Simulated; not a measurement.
# IrCl3 monolayer in a perpendicular field, part 2 of 4

Wanted: the out-of-plane response of the IrCl3 monolayer. A positive field points along +c.

Plane-wave DFT, PBE-D3(BJ), built-in PAW (the session's first sound run).

So far. Step 2 (Relaxation): The lattice constant a goes from 6.028 to 6.065 Å.

### Step 3. Atoms held, field 0, start network

A sawtooth potential applies the field, turning back in the middle of the vacuum. With the dipole correction the typed value is the field outside the slab. The induced dipole is small, so the SCF threshold is tight.

The cell differs from the one that the last finished run ended in (c 36.449 → 20.598 Å).

input.yaml

```yaml
crystal:
  lattice:
    - [6.0647378706, 0.0, 0.0]
    - [-3.0323689353, 5.2522170632, 0.0]
    - [0.0, 0.0, 20.598315505]
  atoms:
    - { symbol: Cl, position: [0.6488078944, 0.0, 0.4369289323] }
    - { symbol: Cl, position: [0.0, 0.6488078944, 0.4369289323] }
    - { symbol: Cl, position: [0.3511921056, 0.3511921056, 0.4369289323] }
    - { symbol: Ir, position: [0.3333333333, 0.6666666667, 0.5] }
    - { symbol: Ir, position: [0.6666666667, 0.3333333333, 0.5] }
    - { symbol: Cl, position: [0.3511921056, 0.0, 0.5630710677] }
    - { symbol: Cl, position: [0.0, 0.3511921056, 0.5630710677] }
    - { symbol: Cl, position: [0.6488078944, 0.6488078944, 0.5630710677] }
kpoints:
  mp_grid: { grid: [12, 12, 1] }
  band_path:
    path: [[0, 0, 0], [0.5, 0, 0], [0.33333333, 0.33333333, 0], [0, 0, 0]]
    npoints: 16
hamiltonian:
  xc: pbe
  dispersion: d3bj
scf:
  occupations: { method: fermi_dirac, width: 0.02585 }
  convergence: { dr2_threshold: 1.0e-10 }
efield:
  axis: 3
  dipole_correction: true
  ramp_position: 0.97
  ramp_width: 0.06
  amplitude: 0
output:
  dos: { projected: true, e_range: [-6, 5] }
  bader: true
  write_potential: true
  write_density: true
  volumetric_format: npy
  elf: true
```

Launch:

```
$ dft run input.yaml --threads 4 --pin off --max-ram 6144MiB --backend cpu --events-out ev --progress --plain --runs-dir out
```

Numbers of over 12 decimals in the logs are rounded to 6 here.

The log of the run:

```text
[...]
Crystal: 8 atoms, lattice volume = 656.125 Å³
Basis set: ecut = 420 eV, 12771 PW (Γ)
Bands: 46, of which v1, the nominal top of the filled ones, is band 38 counted from 1 (37 counted from 0)
Symmetry: 6 space group operations
k-points: 19 of 144 (time reversal used)
[...]
SCF iter   1: F=—  HF=-30353.053510 eV  |F-HF|=—  |Δ(HF+E_count)|=         —  Δρ=8.86e-4  dr2=5.68e-3  ethr=1.77e-3  p=0.000 e·Å  D=1.51e-14 V/Å  ΔV_dip=-0.00 eV  dr2_dipole=2.15e-12  V_vac-E_F(+/−)=5.24/5.24 eV  ⟨swp⟩=10.5  Hψ=4158  notcnv=0
efield: sawtooth ramp at fractional position 0.9700 (set: `efield.ramp_position`, or a place that a band, a saddle search or an elastic batch's reference lends), width 0.0600; the density the first Hamiltonian is built on has a dipole p = 0.000 e·Å; the dipole correction subtracts the counter field D = 1.51e-14 V/Å, which shifts the + side's vacuum level by -0.00 eV against the − side's; the planar-averaged density in the ramp window peaks in size at 6.3e-6 e/Å³
[...]
SCF iter   2: F=—  HF=-30353.060431 eV  |F-HF|=—  |Δ(HF+E_count)|=   6.92e-3  Δρ=5.24e-4  dr2=1.58e-3  ethr=7.48e-6  p=0.000 e·Å  D=8.01e-7 V/Å  ΔV_dip=-0.00 eV  dr2_dipole=3.84e-12  V_vac-E_F(+/−)=5.17/5.17 eV  ⟨swp⟩=2.8  Hψ=2041  notcnv=0  defer=76
[...]
SCF iter  10: F=-30353.062956 eV  HF=-30353.062956 eV  |F-HF|=6.91e-11  |Δ(HF+E_count)|=  1.71e-10  Δρ=4.21e-8  dr2=7.37e-12  ethr=1.00e-12  p=-0.000 e·Å  D=-6.82e-8 V/Å  ΔV_dip=0.00 eV  dr2_dipole=5.25e-13  V_vac-E_F(+/−)=5.11/5.11 eV  ⟨swp⟩=13.1  Hψ=3168  notcnv=0
SCF 1 converged in 10 iterations: F = -30353.062956 eV  dr2 = 7.37e-12
[...]
NSCF: frozen V_eff on 49 k-points
efield: sawtooth ramp at fractional position 0.9700 (kept from the solve that this one continues, or follows in the run), width 0.0600; the density the first Hamiltonian is built on has a dipole p = -0.000 e·Å; the dipole correction subtracts the counter field D = -6.82e-8 V/Å, which shifts the + side's vacuum level by +0.00 eV against the − side's; the planar-averaged density in the ramp window peaks in size at 1.4e-6 e/Å³
WARN: The output density's exchange-correlation potential varies sharply where the density is thin. Do not read a vacuum level from v_tot or v_xc, or from such a field of the output density. On a cell that repeats whose density bears no net charge and no dipole along the vacuum's axis use v_es (v_loc + v_h of the components); under efield.dipole_correction with no amplitude use v_es + v_field, which holds any externa [...]
SCF converged after 10 iterations
Free energy (F): -30353.062956 eV
[...]
Internal energy: -30353.062956 eV  (E = F + TS)
E sigma→0 (E₀):  -30353.062956 eV
Fermi energy:    -1.765624 eV
Dipole field:    D = 0.000000 V/Å  (p = 0.000002 e·Å, saw-weighted, corrected)
Work function:   Φ+ = 5.1113 eV   Φ− = 5.1113 eV
Levels:          The Fermi level and band energies are counted from a zero that moves with the ramp; work functions are not
[...]
--- Band table (eV; the first three rows and the last of 19) ---
  k-point 0: bands = [... 34 lower, -3.4614, -3.1833, -2.9088, -2.9088, -0.6116, -0.6116, -0.3618, -0.3618, ... 4 higher]
  k-point 1: bands = [... 34 lower, -3.4298, -3.1600, -2.9163, -2.9088, -0.6167, -0.6095, -0.4015, -0.3657, ... 4 higher]
  k-point 2: bands = [... 34 lower, -3.3676, -3.0890, -2.9331, -2.9024, -0.6285, -0.6078, -0.4880, -0.3796, ... 4 higher]
  k-point 18: bands = [... 34 lower, -3.3950, -3.0911, -2.8630, -2.8630, -0.6753, -0.5759, -0.5759, -0.3505, ... 4 higher]
--- Bader charges: 8 sites ---
  site symbol  charge [e]  shift [e]
     0     Cl     -0.3150     0.0039
     1     Cl     -0.3150     0.0039
     2     Cl     -0.3150     0.0039
     3     Ir      0.9449     0.0116
     4     Ir      0.9449     0.0116
     5     Cl     -0.3150     0.0039
     6     Cl     -0.3150     0.0039
     7     Cl     -0.3150     0.0039
  estimated error of the sums over rays = 3.7e-4 e
```

Elapsed: 31 s, on 4 threads of Intel Xeon Platinum 8488C (Sapphire Rapids), shared host; peak memory 1.6 GiB.

This step gave:

```yaml
gap_on_the_k_mesh: 2.075 eV
dipole_along_the_normal: 1.70e-6 e·Å
gap_along_the_path: 2.072 eV
smallest_direct_gap_along_the_path: 2.081 eV
ionisation_energy_upper_face: 6.140 eV
electron_affinity_upper_face: 4.068 eV
gap_the_smaller_of_path_and_mesh: 2.072 eV
```

Running mean over a fixed 2.7 Å (it still follows the layers) of the planar mean; the ramp of the sawtooth is left out. The electron's electrostatic potential energy less the Fermi level by z:

z (Å), electron's electrostatic potential energy less the Fermi level (eV) and a bar from the least value:
```
      3.0       5.11 ##############################
      3.5       5.11 ##############################
      4.0       5.11 ##############################
      4.5       5.11 ##############################
      5.0       5.11 ##############################
      5.5       5.11 ##############################
      6.0       5.09 ##############################
      6.5       5.01 ##############################
      7.0       4.57 #############################
      7.5       2.95 #########################
      8.0       0.72 ###################
      8.5      -1.34 ##############
      9.0      -3.60 ########
      9.5      -5.61 ###
     10.0      -6.65 
     10.5      -6.73 
     11.0      -5.91 ##
     11.5      -4.04 #######
     12.0      -1.76 #############
     12.5       0.30 ##################
     13.0       2.52 #######################
     13.5       4.34 ############################
     14.0       4.97 ##############################
     14.5       5.08 ##############################
     15.0       5.11 ##############################
     15.5       5.11 ##############################
     16.0       5.11 ##############################
     16.5       5.11 ##############################
     17.0       5.11 ##############################
     17.5       5.11 ##############################
```

The density of states has structure finer than the step of the table below, so its rows give means over 0.2 eV, whole bins alone (the curve runs from -6 to 3.04 eV). Peaks (eV: height): -5.64: 25.0, -1.70: 42.3, -1.09: 59.6, 1.06: 64.8, 1.14: 50.0, 1.25: 24.1, 1.33: 24.9.

Table of density of states by energy, zero at the Fermi level of the run, which the smearing sets inside the gap; means over each step:

energy (eV), density of states (states/eV a cell) and a bar:
```
     -5.8        8.6 #############
     -5.6        9.8 ###############
     -5.4        4.2 #######
     -5.2        3.6 ######
     -5.0        8.4 #############
     -4.8        6.8 ###########
     -4.6        5.6 #########
     -4.4        4.3 #######
     -4.2        8.4 #############
     -4.0       10.2 ################
     -3.8        5.7 #########
     -3.6       13.7 #####################
     -3.4        6.4 ##########
     -3.2       11.6 ##################
     -3.0        3.3 #####
     -2.8        0.0 
     -2.6        0.0 
     -2.4        0.0 
     -2.2        3.0 #####
     -2.0        6.4 ##########
     -1.8        5.9 #########
     -1.6       15.9 #########################
     -1.4        1.8 ###
     -1.2       13.1 ####################
     -1.0        9.9 ###############
     -0.8        0.0 
     -0.6        0.0 
     -0.4        0.0 
     -0.2        0.0 
      0.0        0.0 
      0.2        0.0 
      0.4        0.0 
      0.6        0.0 
      0.8        0.0 
      1.0       11.0 #################
      1.2       19.3 ##############################
      1.4        9.5 ###############
      1.6        0.0
```

Projected DOS per atom over height of the atomic layer and energy from the Fermi level. Layers: Cl3 Ir2 Cl3 from below.

Values in states/eV, 22 rows by 3 columns, each cell a mean:
```
0.0 0.0 0.0
0.0 0.0 0.0
0.0 0.0 0.0
0.0 0.1 0.0
1.4 4.9 1.4
0.0 0.0 0.0
0.0 0.0 0.0
0.0 0.0 0.0
0.0 0.0 0.0
0.0 0.2 0.0
0.8 4.6 0.8
0.5 3.3 0.5
0.1 2.0 0.1
0.0 0.0 0.0
0.4 0.0 0.4
1.5 0.5 1.5
1.4 0.5 1.4
1.4 0.6 1.4
0.7 0.6 0.7
0.9 0.8 0.9
0.7 0.5 0.7
1.2 0.9 1.2
```
Columns: height of the atomic layer (Å) from 9 to 11.6; rows upwards: energy from the Fermi level (eV) from -5.96 to 3.04.

Electronic bands along the path, in eV, zero at the Fermi level of the run, which the smearing sets inside the gap:

| point | band 35 | band 36 | band 37 | band 38 | band 39 | band 40 | band 41 | band 42 |
| --- | --- | --- | --- | --- | --- | --- | --- | --- |
| Γ | -1.70 | -1.42 | -1.14 | -1.14 | 1.15 | 1.15 | 1.40 | 1.40 |
| halfway | -1.57 | -1.25 | -1.17 | -1.11 | 1.13 | 1.14 | 1.22 | 1.36 |
| M | -1.64 | -1.24 | -1.07 | -1.03 | 1.05 | 1.14 | 1.27 | 1.28 |
| halfway | -1.65 | -1.26 | -1.08 | -1.08 | 1.07 | 1.15 | 1.25 | 1.35 |
| K | -1.63 | -1.33 | -1.10 | -1.10 | 1.09 | 1.19 | 1.19 | 1.42 |
| halfway | -1.55 | -1.23 | -1.16 | -1.12 | 1.06 | 1.19 | 1.22 | 1.35 |
| Γ | -1.70 | -1.42 | -1.14 | -1.14 | 1.15 | 1.15 | 1.40 | 1.40 |

Valence density in the ca plane at fractional y = 0.333, with atoms of Cl and Ir within 0.2 Å of it. It is the smooth field of the valence electrons, not physical close to the nuclei.

Values in e/Å³, 9 rows by 16 columns, each cell a mean:
```
0.0 0.0 0.0 0.0 0.0 0.0 0.0 0.1 0.2 1.1 1.2 0.1 0.0 0.0 0.0 0.0
0.0 0.0 0.0 0.0 0.0 0.0 0.0 0.2 1.3 0.8 0.4 0.0 0.0 0.0 0.0 0.0
0.0 0.0 0.0 0.0 0.0 0.0 0.0 0.4 6.4 3.2 0.1 0.0 0.0 0.0 0.0 0.0
0.0 0.0 0.0 0.0 0.0 0.0 0.0 0.4 4.8 2.6 0.1 0.0 0.0 0.0 0.0 0.0
0.0 0.0 0.0 0.0 0.0 0.0 0.2 0.9 0.8 0.4 0.1 0.0 0.0 0.0 0.0 0.0
0.0 0.0 0.0 0.0 0.0 0.0 0.6 1.3 0.7 0.1 0.0 0.0 0.0 0.0 0.0 0.0
0.0 0.0 0.0 0.0 0.0 0.0 0.4 1.4 0.5 0.1 0.0 0.0 0.0 0.0 0.0 0.0
0.0 0.0 0.0 0.0 0.0 0.0 0.1 0.3 0.1 0.4 0.4 0.0 0.0 0.0 0.0 0.0
0.0 0.0 0.0 0.0 0.0 0.0 0.0 0.0 0.1 1.1 1.2 0.1 0.0 0.0 0.0 0.0
```
Columns run along c (16.0 Å, from fractional 0.08 to 0.86 of the cell), rows up along a (6.1 Å). Atoms in or near the plane, at fractional coordinates: Cl at (0.44, 0.35), Ir at (0.50, 0.67), Cl at (0.56, 0.00).

Electrostatic potential energy in the ca plane at fractional y = 0.333, with atoms of Cl and Ir within 0.2 Å of it. With pseudopotentials it is smooth inside the atoms' cores, unlike the true potential.

Values in eV, 9 rows by 16 columns, each cell a mean:
```
  3   3   3   3   3   3   3   2   0 -25 -32   2   3   3   3   3
  3   3   3   3   3   3   3   0 -19 -14  -4   3   3   3   3   3
  3   3   3   3   3   3   3  -5 -45 -32   1   3   3   3   3   3
  3   3   3   3   3   3   3  -4 -43 -27   1   3   3   3   3   3
  3   3   3   3   3   3   0 -16 -12  -4   2   3   3   3   3   3
  3   3   3   3   3   3  -9 -46 -11   2   3   3   3   3   3   3
  3   3   3   3   3   3  -5 -37  -6   2   2   3   3   3   3   3
  3   3   3   3   3   3   2  -2   1  -4  -6   3   3   3   3   3
  3   3   3   3   3   3   3   2   1 -27 -35   1   3   3   3   3
```
Columns run along c (16.0 Å, from fractional 0.08 to 0.86 of the cell; values clipped at the 3rd and 97th percentile), rows up along a (6.1 Å). Atoms in or near the plane, at fractional coordinates: Cl at (0.44, 0.35), Ir at (0.50, 0.67), Cl at (0.56, 0.00).

ELF in the ca plane at fractional y = 0.333, with atoms of Cl and Ir within 0.2 Å of it. It is the smooth field of the valence electrons, not physical close to the nuclei.

Ten even steps from '0' (0.00) to '9' (0.90), each cell a mean:
```
00000000000000000000000148857998520000000000
00000000000000000000011236999986310000000000
00000000000000000000123532577653100000000000
00000000000000000000135763232210000000000000
00000000000000000001257657531000000000000000
00000000000000000001257657631000000000000000
00000000000000000012233577421000000000000000
00000000000000002456763355210000000000000000
00000000000000025799897422100000000000000000
00000000000000136998678620000000000000000000
00000000000000137998569620000000000000000000
00000000000000025899899610000000000000000000
00000000000000013678997311344320000000000000
00000000000000000235552115888763100000000000
00000000000000000000000038989986310000000000
00000000000000000000000158857998520000000000
```
Columns run along c (16.0 Å, from fractional 0.08 to 0.86 of the cell), rows up along a (6.1 Å). Atoms in or near the plane, at fractional coordinates: Cl at (0.44, 0.35), Ir at (0.50, 0.67), Cl at (0.56, 0.00).

The gap is 2.07 eV, with the valence edge 6.14 eV and the conduction edge 4.07 eV under the upper vacuum level. Spin-orbit coupling, left out in this run, matters for the bands of elements this heavy.

### Step 4. Atoms held, field 0.03 V/Å

input.yaml: that of step 3 with these lines changed.

```diff
@@ -30,6 +30,4 @@
   ramp_width: 0.06
-  amplitude: 0
+  amplitude: 0.03
 output:
-  dos: { projected: true, e_range: [-6, 5] }
-  bader: true
   write_potential: true
@@ -37,2 +35 @@
   volumetric_format: npy
-  elf: true
```

The log of the run:

```text
[...]
Crystal: 8 atoms, lattice volume = 656.125 Å³
Basis set: ecut = 420 eV, 12771 PW (Γ)
Bands: 46, of which v1, the nominal top of the filled ones, is band 38 counted from 1 (37 counted from 0)
Symmetry: 6 space group operations
k-points: 19 of 144 (time reversal used)
[...]
k-point 0: bands = [... 34 lower, -3.4614, -3.1833, -2.9088, -2.9088, -0.6117, -0.6117, -0.3619, -0.3619, ... 4 higher]
  k-point 1: bands = [... 34 lower, -3.4298, -3.1600, -2.9163, -2.9088, -0.6168, -0.6096, -0.4015, -0.3657, ... 4 higher]
  k-point 2: bands = [... 34 lower, -3.3677, -3.0890, -2.9331, -2.9025, -0.6285, -0.6078, -0.4880, -0.3796, ... 4 higher]
  k-point 18: bands = [... 34 lower, -3.3950, -3.0911, -2.8630, -2.8630, -0.6753, -0.5760, -0.5760, -0.3505, ... 4 higher]
[key lines of the parts left out:]
SCF converged after 11 iterations
Free energy (F): -30353.063276 eV
Fermi energy:    -1.765652 eV
Dipole field:    D = 0.005893 V/Å  (p = 0.021366 e·Å, saw-weighted, corrected)
```

Run time: 19 s. Hardware: 4 threads; peak memory 1.4 GiB; 73 s of CPU time.

The dipole is 0.0214 e·Å, and the gap 2.072 eV.

### Step 5. Single point, field -0.03 V/Å

input.yaml: that of step 4 with these lines changed.

```diff
@@ -30,3 +30,3 @@
   ramp_width: 0.06
-  amplitude: 0.03
+  amplitude: -0.03
 output:
```

The log of the run:

```text
[...]
Crystal: 8 atoms, lattice volume = 656.125 Å³
Basis set: ecut = 420 eV, 12771 PW (Γ)
Bands: 46, of which v1, the nominal top of the filled ones, is band 38 counted from 1 (37 counted from 0)
Symmetry: 6 space group operations
k-points: 19 of 144 (time reversal used)
[...]
k-point 0: bands = [... 34 lower, -3.4614, -3.1833, -2.9088, -2.9088, -0.6117, -0.6117, -0.3619, -0.3619, ... 4 higher]
  k-point 1: bands = [... 34 lower, -3.4298, -3.1600, -2.9163, -2.9088, -0.6168, -0.6096, -0.4015, -0.3657, ... 4 higher]
  k-point 2: bands = [... 34 lower, -3.3677, -3.0890, -2.9331, -2.9025, -0.6285, -0.6078, -0.4880, -0.3796, ... 4 higher]
  k-point 18: bands = [... 34 lower, -3.3950, -3.0911, -2.8630, -2.8630, -0.6753, -0.5760, -0.5760, -0.3505, ... 4 higher]
[key lines of the parts left out:]
SCF converged after 11 iterations
Free energy (F): -30353.063276 eV
Fermi energy:    -1.765652 eV
Dipole field:    D = -0.005892 V/Å  (p = -0.021365 e·Å, saw-weighted, corrected)
```

Wall time 18 s (4 threads); peak memory 1.4 GiB; 72 s of CPU time.

The dipole is -0.0214 e·Å, and the gap 2.072 eV.

### Step 6. Single point, field 0.15 V/Å

input.yaml: that of step 5 with these lines changed.

```diff
@@ -28,5 +28,5 @@
   dipole_correction: true
-  ramp_position: 0.97
-  ramp_width: 0.06
-  amplitude: -0.03
+  ramp_position: 0.9379
+  ramp_width: 0.1243
+  amplitude: 0.15
 output:
```

The log of the run:

```text
[...]
Crystal: 8 atoms, lattice volume = 656.125 Å³
Basis set: ecut = 420 eV, 12771 PW (Γ)
Bands: 46, of which v1, the nominal top of the filled ones, is band 38 counted from 1 (37 counted from 0)
Symmetry: 6 space group operations
k-points: 19 of 144 (time reversal used)
[...]
k-point 0: bands = [... 34 lower, -3.4623, -3.1841, -2.9095, -2.9095, -0.6126, -0.6126, -0.3627, -0.3627, ... 4 higher]
  k-point 1: bands = [... 34 lower, -3.4308, -3.1607, -2.9171, -2.9095, -0.6177, -0.6105, -0.4024, -0.3666, ... 4 higher]
  k-point 2: bands = [... 34 lower, -3.3686, -3.0897, -2.9339, -2.9031, -0.6295, -0.6087, -0.4889, -0.3805, ... 4 higher]
  k-point 18: bands = [... 34 lower, -3.3960, -3.0919, -2.8636, -2.8636, -0.6763, -0.5769, -0.5769, -0.3514, ... 4 higher]
[key lines of the parts left out:]
SCF converged after 11 iterations
Free energy (F): -30353.070969 eV
Fermi energy:    -1.766491 eV
Dipole field:    D = 0.029468 V/Å  (p = 0.106850 e·Å, saw-weighted, corrected)
```

The job ended after 19 s (4 threads; peak memory 1.4 GiB).

The dipole is 0.107 e·Å, and the gap 2.072 eV.

### Step 7. Single point, field 0.25 V/Å

input.yaml: that of step 6 with these lines changed.

```diff
@@ -30,3 +30,3 @@
   ramp_width: 0.1243
-  amplitude: 0.15
+  amplitude: 0.25
 output:
```

The log of the run:

```text
[...]
Crystal: 8 atoms, lattice volume = 656.125 Å³
Basis set: ecut = 420 eV, 12771 PW (Γ)
Bands: 46, of which v1, the nominal top of the filled ones, is band 38 counted from 1 (37 counted from 0)
Symmetry: 6 space group operations
k-points: 19 of 144 (time reversal used)
[...]
k-point 0: bands = [... 34 lower, -3.4638, -3.1853, -2.9107, -2.9107, -0.6141, -0.6141, -0.3641, -0.3641, ... 4 higher]
  k-point 1: bands = [... 34 lower, -3.4323, -3.1619, -2.9182, -2.9106, -0.6192, -0.6120, -0.4038, -0.3680, ... 4 higher]
  k-point 2: bands = [... 34 lower, -3.3702, -3.0908, -2.9351, -2.9043, -0.6311, -0.6103, -0.4904, -0.3819, ... 4 higher]
  k-point 18: bands = [... 34 lower, -3.3976, -3.0932, -2.8647, -2.8647, -0.6781, -0.5786, -0.5786, -0.3528, ... 4 higher]
[key lines of the parts left out:]
SCF converged after 11 iterations
Free energy (F): -30353.085217 eV
Fermi energy:    -1.767904 eV
Dipole field:    D = 0.049122 V/Å  (p = 0.178115 e·Å, saw-weighted, corrected)
```

Run time: 19 s. Hardware: 4 threads; peak memory 1.4 GiB; 74 s of CPU time.

The dipole is 0.178 e·Å, and the gap 2.071 eV.

### Step 8. Atoms held, field -0.25 V/Å

input.yaml: that of step 7 with these lines changed.

```diff
@@ -30,4 +30,6 @@
   ramp_width: 0.1243
-  amplitude: 0.25
+  amplitude: -0.25
 output:
+  dos: { projected: true, e_range: [-6, 5] }
+  bader: true
   write_potential: true
@@ -35 +37,2 @@
   volumetric_format: npy
+  elf: true
```

The log of the run:

```text
[...]
Crystal: 8 atoms, lattice volume = 656.125 Å³
Basis set: ecut = 420 eV, 12771 PW (Γ)
Bands: 46, of which v1, the nominal top of the filled ones, is band 38 counted from 1 (37 counted from 0)
Symmetry: 6 space group operations
k-points: 19 of 144 (time reversal used)
[...]
--- Bader charges: 8 sites ---
  site symbol  charge [e]  shift [e]
     0     Cl     -0.3037     0.0039
     1     Cl     -0.3037     0.0039
     2     Cl     -0.3037     0.0039
     3     Ir      0.9448     0.0116
     4     Ir      0.9448     0.0116
     5     Cl     -0.3262     0.0039
     6     Cl     -0.3261     0.0039
     7     Cl     -0.3261     0.0039
  estimated error of the sums over rays = 3.8e-4 e
[key lines of the parts left out:]
SCF converged after 11 iterations
Free energy (F): -30353.085217 eV
Fermi energy:    -1.767490 eV
Dipole field:    D = -0.049122 V/Å  (p = -0.178115 e·Å, saw-weighted, corrected)
```

Wall time 32 s (4 threads); peak memory 1.6 GiB; 2.1 min of CPU time.

The dipole is -0.178 e·Å, and the gap 2.071 eV.

(Continued in part 3 of 4.)

[Logs are printed without paths, hosts, clocks, repeated set-up lines and the standing remarks that a program may print on its own settings, such as how far it seeks lower states.]

[Hosts, paths, dates, database ids (printed as entryN), source tags and the programs' standing remarks are cut or masked in the printed files.]

[Maps of the electrostatic potential energy from the program leave out the sawtooth potential of an applied field or a dipole correction, so their vacuum need not be flat; planar profiles and work functions include it.]

[The density of states shown here was stored with 400 of the rows of the run's finer table, so its peaks can read low, often by over a quarter, or be missed, and its means over a window can be off by a tenth or more.]
